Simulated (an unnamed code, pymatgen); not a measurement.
# Powder indexing, worked

The list is the powder pattern of one crystalline phase, taken with neutrons of λ = 1.1545 Å. Its formula is AlGePb.

Calculated pattern (pymatgen): kinematic powder neutron diffraction, constant wavelength, bound coherent scattering lengths of natural elements, Lorentz factor 1/(sin² θ cos θ), nuclear scattering alone, isotropic B of 0.45 Å² (Pb), 0.56 Å² (Ge) and 0.84 Å² (Al). Listed are lines of intensity 1 or more between 2° and 65°.

```tsv
2θ (°)	I
17.878	10.3
23.369	100.0
30.114	17.9
31.225	49.8
35.240	5.5
36.211	2.6
39.367	35.6
43.932	50.6
47.788	3.1
48.549	3.0
49.607	22.7
51.080	42.9
55.570	16.0
58.196	4.3
59.791	15.9
62.606	4.3
64.505	24.2
```

Q: What are the crystal system, the lattice parameters and the possible space groups?

A cell with hexagonal axes accounts for every line: 1/d² = 4(h² + hk + k²)/(3a²) + l²/c². Least squares over the listed lines gives 4/(3a²) = 0.072458 and 1/c² = 0.050632 Å⁻².

| 2θ (°) | 1/d² obs | hkl | 1/d² calc |
| --- | --- | --- | --- |
| 17.878 | 0.07246 | 100 | 0.07246 |
| 23.369 | 0.12309 | 101 | 0.12309 |
| 30.114 | 0.20253 | 002 | 0.20253 |
| 31.225 | 0.21737 | 110 | 0.21737 |
| 35.240 | 0.27498 | 102 | 0.27499 |
| 36.211 | 0.28983 | 200 | 0.28983 |
| 39.367 | 0.34047 | 201 | 0.34046 |
| 43.932 | 0.41990 | 112 | 0.41990 |
| 47.788 | 0.49236 | 202 | 0.49236 |
| 48.549 | 0.50721 | 210 | 0.50721 |
| 49.607 | 0.52814 | 103 | 0.52815 |
| 51.080 | 0.55784 | 211 | 0.55784 |
| 55.570 | 0.65213 | 300 | 0.65212 |
| 58.196 | 0.70972 | 212 | 0.70973 |
| 59.791 | 0.74553 | 203 | 0.74552 |
| 62.606 | 0.81012 | 004 | 0.81011 |
| 64.505 | 0.85465 | 302 | 0.85465 |

Cell: a = 4.2897 Å, c = 4.4441 Å; volume 70.8 Å³.

In the true structure no condition holds for general hkl: the lattice is primitive. The space group sets no further condition on zones or rows. Absences alone leave P3, P-3, P312, P321, P3m1, P31m, P-31m, P-3m1, P6, P-6, P6/m, P622, P6mm, P-6m2, P-62m and P6/mmm; intensities must choose among them. The listed lines don't settle it: they also obey conditions that the true group lacks (for one, hhl: l=2n), since the lines that break them are weak, overlapped or out of range. Groups such as P31c, P-31c, P6_3mc, P-62c, P6_3/mmc, P6_3, P6_3/m and P6_322, each with conditions of its own, can't be excluded from this list.

In the model, 1 formula unit of AlGePb fills the cell, 23.6 Å³ a site, density 7.19 g/cm³.

The structure behind the pattern is AlGePb in P-6m2 (no. 187):

```
site  atom    x    y    z
  1a    Pb    0    0    0
  1d    Ge  1/3  2/3  1/2
  1f    Al  2/3  1/3  1/2
```

The structure is made up (other elements in a known structure type) and was relaxed with DFT (PBEsol) in that symmetry; it need not be stable.

Wall times of the underlying runs (AlGePb), all on 4 threads of Intel Xeon Platinum 8259CL at 2.50GHz (Skylake/Cascade Lake), shared host:

| program | run | level | atoms | k-mesh | cutoff | wall time |
| --- | --- | --- | --- | --- | --- | --- |
| pymatgen | neutron powder pattern | – | – | – | – | 1.8 s |
| unnamed code | cell relaxation | PBEsol | 3 | 8×8×6 | 420 eV | 23 s |

[Logs are printed without paths, hosts, clocks, repeated set-up lines and the standing remarks that a program may print on its own settings, such as how far it seeks lower states.]

[A formula made up here can match a known compound.]
